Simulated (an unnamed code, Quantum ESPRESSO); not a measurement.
# Charging Cu(100), 5 layers, part 4 of 5

Wanted: the capacitance of Cu(100), 5 layers by the effective screening medium.

Quantum ESPRESSO 7.5; plane-wave DFT, PBE, GBRV ultrasoft pseudopotentials; geometry by the unnamed code with PAW datasets.

So far. Step 8 (Self-consistent run: charge 0.0391 e): The electrode's potential over the Fermi level goes from 6.344 to 8.319 eV, the far face's from 4.455 to 4.455 eV. Step 8 (Self-consistent run: charge 0.0391 e): Gauss's law asks for a slope of 180.95 q/A = 1.086 eV/Å in the gap; the run gives 1.086.

## Step 10: Ground state: constant Fermi level -4.5 eV

GC-SCF turns the question round: the Fermi level is set (gcscf_mu, against the electrode) and the charge is found.

mu0.in

```
&control
  prefix = 'mu0'
  outdir = './out'
  pseudo_dir = './pseudo'
  calculation = 'scf'
  tprnfor = .true.
/
&system
  ibrav = 0
  nat = 5
  ntyp = 1
  ecutwfc = 40
  ecutrho = 200
  occupations = 'smearing'
  smearing = 'mv'
  degauss = 0.02
  assume_isolated = 'esm'
  esm_bc = 'bc3'
  lgcscf = .true.
  gcscf_mu = -4.5
  gcscf_conv_thr = 0.001
/
&electrons
  conv_thr = 1e-09
  mixing_beta = 0.2
  electron_maxstep = 160
  mixing_mode = 'TF'
  diagonalization = 'rmm-davidson'
  diago_rmm_conv = .false.
  diago_full_acc = .true.
/
ATOMIC_SPECIES
  Cu  63.5460  cu_pbe_v1.2.uspp.F.UPF
CELL_PARAMETERS angstrom
  2.55265548010000 0.00000000000000 0.00000000000000
  0.00000000000000 2.55265548010000 0.00000000000000
  0.00000000000000 0.00000000000000 22.22000000000000
ATOMIC_POSITIONS crystal
  Cu  0.000000000000 0.000000000000 -0.049761227047
  Cu  0.500000000000 0.500000000000 0.031471896253
  Cu  0.000000000000 0.000000000000 0.112705019553
  Cu  0.500000000000 0.500000000000 0.195136267687
  Cu  0.000000000000 0.000000000000 0.274783729297
K_POINTS automatic
  10 10 1 0 0 0
```

Started as:

```console
$ OMP_NUM_THREADS=1 mpirun -n 4 pw.x -nk 4 -in mu0.in > mu0.out
```

Output:

```text
[banner, memory and clock lines left out]
Program PWSCF v.7.5 starts
[citation notice left out]

[...]
Message from routine iosys:
[...]
Message from routine setup:
[...]
bravais-lattice index     =            0
     lattice parameter (alat)  =       4.8238  a.u.
     unit-cell volume          =     977.0686 (a.u.)^3
     number of atoms/cell      =            5
     number of atomic types    =            1
     number of electrons       =        95.00
     number of Kohn-Sham states=           58
     kinetic-energy cutoff     =      40.0000  Ry
     charge density cutoff     =     200.0000  Ry
     scf convergence threshold =      1.0E-09
     mixing beta               =       0.2000
     number of iterations used =            8  TF        mixing
     Exchange-correlation= SLA  PW   PBE  PBE
                           (   1   4   3   4   0   0   0)

     Effective Screening Medium Method
     Boundary Conditions: Vacuum-Slab-Metal
     total charge in unit cell        =   0.0000
     grid points for fit at edges     =        4

     >>>>> Grand-Canonical SCF is activated <<<<<
     Initial Total Charge  =     0.000000 e
     Target Fermi Energy   =    -4.500000 eV
     Thr. of Fermi Energy  =     0.001000 eV
     Wave-shift of Kerker  =     0.400000 bohr^-1
     Wave-shift of Hartree =     1.500000 bohr^-1
     Mixing Rate of Fermi  =     0.050000

[...]
PseudoPot. # 1 for Cu read from file:
     ./pseudo/cu_pbe_v1.2.uspp.F.UPF
     Pseudo is Ultrasoft + core correction, Zval = 19.0
     Generated by new atomic code, or converted to UPF format
     Using radial grid of  867 points,  6 beta functions with:
                l(1) =   0
                l(2) =   0
                l(3) =   1
                l(4) =   1
                l(5) =   2
                l(6) =   2
     Q(r) pseudized with  8 coefficients,  rinner =    1.150   1.150   1.150
                                                       1.150   1.150

     atomic species   valence    mass     pseudopotential
     Cu               19.00    63.54600     Cu( 1.00)

      8 Sym. Ops. (no inversion) found

[...]
number of k points=    21  Marzari-Vanderbilt smearing, width (Ry)=  0.0200
[...]
Dense  grid:    46657 G-vectors     FFT dimensions: (  24,  24, 192)

     Smooth grid:    33469 G-vectors     FFT dimensions: (  20,  20, 180)

     Initial potential from superposition of free atoms

     starting charge      90.0000, renormalised to      95.0000

     negative rho (up, down):  1.593E-04 0.000E+00
     Starting wfcs are   65 randomized atomic wfcs

     Self-consistent Calculation

     iteration #  1     ecut=    40.00 Ry     beta= 0.20
     Davidson diagonalization with overlap
     ethr =  1.00E-05,  avg # of iterations =117.0

     negative rho (up, down):  6.832E-04 0.000E+00

     total energy              =   -2006.64534472 Ry
     estimated scf accuracy    <      35.36300930 Ry

     total charge of GC-SCF    =       0.07559702 e
     the Fermi energy          =       2.46964946 eV
                        (error :       6.96964946 eV)

     iteration #  2     ecut=    40.00 Ry     beta= 0.20
[...]
negative rho (up, down):  1.956E-03 0.000E+00

[...]
total energy              =   -2017.16773084 Ry
     estimated scf accuracy    <       0.95295259 Ry

     total charge of GC-SCF    =       0.01132696 e
     the Fermi energy          =     -16.74813151 eV
                        (error :      12.24813151 eV)

     iteration #  3     ecut=    40.00 Ry     beta= 0.20
     RMM-DIIS diagonalization
     c_bands:  4 eigenvalues not converged
     c_bands:  5 eigenvalues not converged
     c_bands:  7 eigenvalues not converged
     c_bands:  7 eigenvalues not converged
     c_bands:  5 eigenvalues not converged
     c_bands:  6 eigenvalues not converged
[...]
negative rho (up, down):  1.721E-03 0.000E+00

[...]
total energy              =   -2018.77783778 Ry
     estimated scf accuracy    <       4.61970143 Ry

     total charge of GC-SCF    =       0.01160790 e
     the Fermi energy          =      -2.65865830 eV
                        (error :       1.84134170 eV)

     iteration #  4     ecut=    40.00 Ry     beta= 0.20
     RMM-DIIS diagonalization
     c_bands:  2 eigenvalues not converged
     c_bands:  2 eigenvalues not converged
     c_bands:  2 eigenvalues not converged
     c_bands:  2 eigenvalues not converged
     c_bands:  4 eigenvalues not converged
     c_bands:  3 eigenvalues not converged
[...]
negative rho (up, down):  1.032E-03 0.000E+00

[...]
total energy              =   -2018.88723162 Ry
     estimated scf accuracy    <       0.24466384 Ry

     total charge of GC-SCF    =       0.00869879 e
     the Fermi energy          =      -4.74567198 eV
                        (error :       0.24567198 eV)

     iteration #  5     ecut=    40.00 Ry     beta= 0.20
[...]
negative rho (up, down):  3.612E-04 0.000E+00

[...]
total energy              =   -2018.84958904 Ry
     estimated scf accuracy    <       0.08100357 Ry

     total charge of GC-SCF    =       0.00588028 e
     the Fermi energy          =      -5.02939457 eV
                        (error :       0.52939457 eV)

     iteration #  6     ecut=    40.00 Ry     beta= 0.20
     RMM-DIIS diagonalization
     c_bands:  1 eigenvalues not converged
[...]
negative rho (up, down):  3.954E-05 0.000E+00

[...]
total energy              =   -2018.82725076 Ry
     estimated scf accuracy    <       0.02731483 Ry

     total charge of GC-SCF    =       0.00333311 e
     the Fermi energy          =      -4.99213675 eV
                        (error :       0.49213675 eV)

[...]
iteration # 34     ecut=    40.00 Ry     beta= 0.20
     RMM-DIIS diagonalization
     c_bands:  1 eigenvalues not converged
     c_bands:  2 eigenvalues not converged
     c_bands:  5 eigenvalues not converged
     c_bands:  5 eigenvalues not converged
     c_bands:  3 eigenvalues not converged
     c_bands:  2 eigenvalues not converged
[...]
negative rho (up, down):  9.575E-05 0.000E+00

[...]
total energy              =   -2018.82309046 Ry
     estimated scf accuracy    <          3.8E-09 Ry

     total charge of GC-SCF    =       0.00061473 e
     the Fermi energy          =      -4.49862480 eV
                        (error :       0.00137520 eV)

     iteration # 35     ecut=    40.00 Ry     beta= 0.20
[...]
c_bands:  1 eigenvalues not converged
     c_bands:  1 eigenvalues not converged
[...]
negative rho (up, down):  9.739E-05 0.000E+00

[...]
total energy              =   -2018.82310406 Ry
     estimated scf accuracy    <          1.9E-09 Ry

     total charge of GC-SCF    =       0.00062198 e
     the Fermi energy          =      -4.49895871 eV
                        (error :       0.00104129 eV)

     iteration # 36     ecut=    40.00 Ry     beta= 0.20
     RMM-DIIS diagonalization
     c_bands:  2 eigenvalues not converged
     c_bands:  2 eigenvalues not converged
     c_bands:  2 eigenvalues not converged
     c_bands:  5 eigenvalues not converged
     c_bands:  3 eigenvalues not converged
     c_bands:  2 eigenvalues not converged
[...]
negative rho (up, down):  8.916E-05 0.000E+00

[...]
total energy              =   -2018.82308855 Ry
     estimated scf accuracy    <          1.5E-09 Ry

     total charge of GC-SCF    =       0.00064590 e
     the Fermi energy          =      -4.49904757 eV
                        (error :       0.00095243 eV)

     iteration # 37     ecut=    40.00 Ry     beta= 0.20
     RMM-DIIS diagonalization
     c_bands:  2 eigenvalues not converged
     c_bands:  2 eigenvalues not converged
     c_bands:  5 eigenvalues not converged
     c_bands:  6 eigenvalues not converged
     c_bands:  3 eigenvalues not converged
     c_bands:  3 eigenvalues not converged
[...]
negative rho (up, down):  7.545E-05 0.000E+00

[...]
End of self-consistent calculation

          k = 0.0000 0.0000 0.0000 (  4145 PWs)   bands (ev):

  -117.1384-117.1308-117.0994-116.7029-116.6780 -74.5482 -74.5231 -74.5026
   -74.5026 -74.4946 -74.4946 -74.4717 -74.4520 -74.4520 -74.0860 -74.0860
   -74.0754 -74.0615 -74.0615 -74.0503 -13.5936 -12.4644 -10.7835  -9.4940
    -9.3570  -8.8655  -8.5534  -8.0777  -7.6988  -7.5696  -7.4460  -7.4460
    -7.1212  -7.1212  -7.0717  -6.8881  -6.7319  -6.6761  -6.6235  -6.6235
    -6.5370  -6.4826  -6.3068  -6.1787  -6.1787  -6.0334  -6.0153  -6.0058
    -6.0058  -4.6880  -3.4232  -0.4480   0.0534   0.8538   2.5137   3.4843
     5.8910   6.0845

          k = 0.0000 0.1000 0.0000 (  4121 PWs)   bands (ev):

  -117.1379-117.1303-117.0991-116.7024-116.6775 -74.5466 -74.5242 -74.5077
   -74.5018 -74.5013 -74.4941 -74.4708 -74.4568 -74.4520 -74.0915 -74.0856
   -74.0749 -74.0669 -74.0611 -74.0499 -13.3536 -12.2368 -10.5835  -9.3344
    -9.2324  -8.8025  -8.5022  -8.0483  -7.7002  -7.5154  -7.4502  -7.4194
    -7.3235  -7.1452  -7.1000  -6.8622  -6.7827  -6.7763  -6.7253  -6.7022
    -6.4446  -6.4295  -6.3776  -6.3331  -6.1154  -6.1023  -6.0750  -5.9804
    -5.9295  -4.2701  -2.9274  -0.2209   0.2975   1.0688   2.7469   3.6627
     6.0874   6.2938

[...]
the Fermi energy is    -4.4993 ev

!    total energy              =   -2018.82301367 Ry
     estimated scf accuracy    <          6.2E-10 Ry

!    total charge of GC-SCF    =       0.00070789 e
     smearing contrib. (-TS)   =      -0.00057925 Ry
     internal energy E=F+TS    =   -2018.82243441 Ry

     The total energy is F=E-TS. E is the sum of the following terms:
     one-electron contribution = -132495.40588420 Ry
     hartree contribution      =   66233.56658465 Ry
     xc contribution           =    -193.96657062 Ry
     ewald contribution        =   64436.98366989 Ry
     pot.stat. contrib. (-muN) =      -0.00023413 Ry

     convergence has been achieved in  37 iterations

     negative rho (up, down):  7.545E-05 0.000E+00

     Forces acting on atoms (cartesian axes, Ry/au):

     atom    1 type  1   force =     0.00000000    0.00000000    0.00423314
     atom    2 type  1   force =     0.00000000    0.00000000   -0.00839112
     atom    3 type  1   force =     0.00000000    0.00000000    0.00361010
     atom    4 type  1   force =     0.00000000    0.00000000   -0.00025548
     atom    5 type  1   force =     0.00000000    0.00000000    0.00098653

     Total force =     0.010119     Total SCF correction =     0.000317

[...]
```

Numbers from this step:

```
Fermi energy                                                   : -4.499 eV
charge found by GC-SCF                                         : 7.08e-4 e
vacuum line at the lower end of the cell, over the Fermi level : 4.450 eV
slope of the potential above                                   : 0.02101 eV/Å
vacuum line at the upper end of the cell, over the Fermi level : 4.500 eV
```

The potential energy, planar mean oscillates, so the rows of the table below give means over windows of 1.85 Å about each position, cut where the curve ends. Its maxima inside the range that stand out by 2 % of the span (Å: eV): -0.2: -1.69, 1.6: -1.75, 3.5: -1.59, 5.2: -2.01. Its minima: -1.2: -20.3, 0.7: -20.7, 2.5: -20.5, 4.3: -20.5, 6.1: -20.4.

Electrostatic potential energy of an electron; zero at the Fermi level. Potential energy, planar mean against z; means over each step:

```
 z (Å)  potential energy, planar mean (eV)
-10.18                                4.45
 -8.33                                4.45
 -6.48                                4.45
 -4.63                                4.44
 -2.79                                3.33
 -0.94                               -9.66
  0.91                               -10.0
  2.76                               -9.89
  4.61                               -10.2
  6.46                               -8.51
  8.31                                4.16
 10.16                                4.48
```

Gauss's law asks for a slope of 180.95 q/A = 0.020 eV/Å in the gap; the run gives 0.021.

## Step 11: Ground state: constant Fermi level -5.0 eV

mu1.in, as its differences from the input of step 10:

```diff
@@ -1,3 +1,3 @@
 &control
-  prefix = 'mu0'
+  prefix = 'mu1'
   outdir = './out'
@@ -19,3 +19,3 @@
   lgcscf = .true.
-  gcscf_mu = -4.5
+  gcscf_mu = -5.0
   gcscf_conv_thr = 0.001
```

Started as:

```console
$ OMP_NUM_THREADS=1 mpirun -n 4 pw.x -nk 4 -in mu1.in > mu1.out
```

Output:

```text
[banner, memory and clock lines left out]
Program PWSCF v.7.5 starts
[...]
Message from routine iosys:
[...]
Message from routine setup:
[...]
number of electrons       =        95.00
     number of Kohn-Sham states=           58
     kinetic-energy cutoff     =      40.0000  Ry
     charge density cutoff     =     200.0000  Ry
[...]
number of k points=    21  Marzari-Vanderbilt smearing, width (Ry)=  0.0200
[...]
Dense  grid:    46657 G-vectors     FFT dimensions: (  24,  24, 192)
[...]
negative rho (up, down):  1.593E-04 0.000E+00
     Starting wfcs are   65 randomized atomic wfcs
[...]
negative rho (up, down):  7.170E-04 0.000E+00
[...]
estimated scf accuracy    <      35.95932009 Ry
[...]
the Fermi energy          =       2.44464946 eV
[...]
negative rho (up, down):  2.147E-03 0.000E+00
[...]
estimated scf accuracy    <       1.06764271 Ry
[...]
the Fermi energy          =     -17.43035934 eV
[...]
negative rho (up, down):  1.917E-03 0.000E+00
[...]
estimated scf accuracy    <       5.69424629 Ry
[...]
the Fermi energy          =      -2.43233804 eV
[...]
negative rho (up, down):  1.178E-03 0.000E+00
[...]
estimated scf accuracy    <       0.34741020 Ry
[...]
the Fermi energy          =      -4.60795047 eV
[...]
negative rho (up, down):  4.871E-04 0.000E+00
[...]
estimated scf accuracy    <       0.07627642 Ry
[...]
the Fermi energy          =      -5.21120668 eV
[...]
negative rho (up, down):  6.387E-05 0.000E+00
[...]
estimated scf accuracy    <       0.02767265 Ry
[...]
the Fermi energy          =      -5.25306430 eV
[...]
negative rho (up, down):  1.754E-07 0.000E+00
[...]
estimated scf accuracy    <       0.00624136 Ry
[...]
the Fermi energy          =      -5.20678701 eV
[...]
negative rho (up, down):  2.024E-08 0.000E+00
[...]
estimated scf accuracy    <       0.00391148 Ry
[...]
the Fermi energy          =      -5.08273914 eV
[...]
estimated scf accuracy    <       0.00241733 Ry
[...]
the Fermi energy          =      -5.03269256 eV
[...]
estimated scf accuracy    <       0.00043823 Ry
[...]
the Fermi energy          =      -4.99662719 eV
[...]
estimated scf accuracy    <       0.00027698 Ry
[...]
the Fermi energy          =      -5.02311081 eV
[...]
estimated scf accuracy    <       0.00015238 Ry
[...]
the Fermi energy          =      -5.03937104 eV
[...]
estimated scf accuracy    <       0.00005144 Ry
[...]
the Fermi energy          =      -5.06743794 eV
[...]
estimated scf accuracy    <       0.00002035 Ry
[...]
the Fermi energy          =      -5.04959586 eV
[...]
estimated scf accuracy    <       0.00001063 Ry
[...]
the Fermi energy          =      -5.01220287 eV
[...]
estimated scf accuracy    <       0.00000742 Ry
[...]
the Fermi energy          =      -4.99905737 eV
[...]
estimated scf accuracy    <       0.00000564 Ry
[...]
the Fermi energy          =      -4.99852571 eV
[...]
estimated scf accuracy    <       0.00000514 Ry
[...]
the Fermi energy          =      -5.00027457 eV
[...]
estimated scf accuracy    <       0.00000308 Ry
[...]
the Fermi energy          =      -4.99888431 eV
[...]
estimated scf accuracy    <       0.00000211 Ry
[...]
the Fermi energy          =      -4.99214639 eV
[...]
estimated scf accuracy    <       0.00000153 Ry
[...]
the Fermi energy          =      -4.99024123 eV
[...]
estimated scf accuracy    <       0.00000087 Ry
[...]
the Fermi energy          =      -4.99396370 eV
[...]
estimated scf accuracy    <       0.00000065 Ry
[...]
the Fermi energy          =      -4.99429804 eV
[...]
negative rho (up, down):  4.266E-06 0.000E+00
[...]
estimated scf accuracy    <       0.00000038 Ry
[...]
the Fermi energy          =      -4.99375739 eV
[...]
negative rho (up, down):  2.504E-05 0.000E+00
[...]
estimated scf accuracy    <       0.00000017 Ry
[...]
the Fermi energy          =      -4.99536855 eV
[...]
negative rho (up, down):  7.961E-05 0.000E+00
[...]
estimated scf accuracy    <       0.00000012 Ry
[...]
the Fermi energy          =      -4.99626443 eV
[...]
negative rho (up, down):  1.014E-04 0.000E+00
[...]
estimated scf accuracy    <       0.00000006 Ry
[...]
the Fermi energy          =      -4.99613557 eV
[...]
negative rho (up, down):  1.175E-04 0.000E+00
[...]
estimated scf accuracy    <       0.00000005 Ry
[...]
the Fermi energy          =      -4.99604161 eV
[...]
negative rho (up, down):  1.218E-04 0.000E+00
[...]
estimated scf accuracy    <       0.00000003 Ry
[...]
the Fermi energy          =      -4.99664019 eV
[...]
negative rho (up, down):  1.360E-04 0.000E+00
[...]
estimated scf accuracy    <       0.00000002 Ry
[...]
the Fermi energy          =      -4.99747185 eV
[...]
negative rho (up, down):  1.356E-04 0.000E+00
[...]
estimated scf accuracy    <       0.00000001 Ry
[...]
the Fermi energy          =      -4.99849186 eV
[...]
negative rho (up, down):  1.240E-04 0.000E+00
[...]
estimated scf accuracy    <          5.8E-09 Ry
[...]
the Fermi energy          =      -4.99915849 eV
[...]
negative rho (up, down):  9.729E-05 0.000E+00
[...]
estimated scf accuracy    <          4.6E-09 Ry
[...]
the Fermi energy          =      -4.99954509 eV
[...]
negative rho (up, down):  8.557E-05 0.000E+00
[...]
estimated scf accuracy    <          3.1E-09 Ry
[...]
the Fermi energy          =      -4.99936595 eV
[...]
negative rho (up, down):  1.009E-04 0.000E+00
[...]
estimated scf accuracy    <          1.6E-09 Ry
[...]
the Fermi energy          =      -4.99882222 eV
[...]
negative rho (up, down):  9.563E-05 0.000E+00
[...]
estimated scf accuracy    <          1.1E-09 Ry
[...]
the Fermi energy          =      -4.99893788 eV
[...]
negative rho (up, down):  7.723E-05 0.000E+00
[...]
the Fermi energy is    -4.9991 ev
!    total energy              =   -2018.82289353 Ry
     estimated scf accuracy    <          7.2E-10 Ry
!    total charge of GC-SCF    =       0.00587883 e
     smearing contrib. (-TS)   =      -0.00053313 Ry
     internal energy E=F+TS    =   -2018.82236040 Ry
[...]
one-electron contribution = -132491.90739175 Ry
     hartree contribution      =   66230.06852972 Ry
     xc contribution           =    -193.96500784 Ry
     ewald contribution        =   64436.98366989 Ry
[...]
convergence has been achieved in  37 iterations
     negative rho (up, down):  7.723E-05 0.000E+00
[...]
Total force =     0.010035     Total SCF correction =     0.000438
[...]
```

Numbers from this step:

| Property | Result |
| --- | --- |
| Fermi energy | -4.999 eV |
| charge found by GC-SCF | 0.005879 e |
| vacuum line at the lower end of the cell, over the Fermi level | 4.447 eV |
| slope of the potential above | 0.1644 eV/Å |
| vacuum line at the upper end of the cell, over the Fermi level | 5.000 eV |

Gauss's law asks for a slope of 180.95 q/A = 0.163 eV/Å in the gap; the run gives 0.164.

(Continued in part 5 of 5.)

[Logs are printed without paths, hosts, clocks, repeated set-up lines and the standing remarks that a program may print on its own settings, such as how far it seeks lower states.]

[Hosts, paths, dates, database ids (printed as entryN), source tags and the programs' standing remarks are cut or masked in the printed files.]

[Maps of the electrostatic potential energy from the unnamed code leave out the sawtooth potential of an applied field or a dipole correction, so their vacuum need not be flat; planar profiles and work functions include it.]
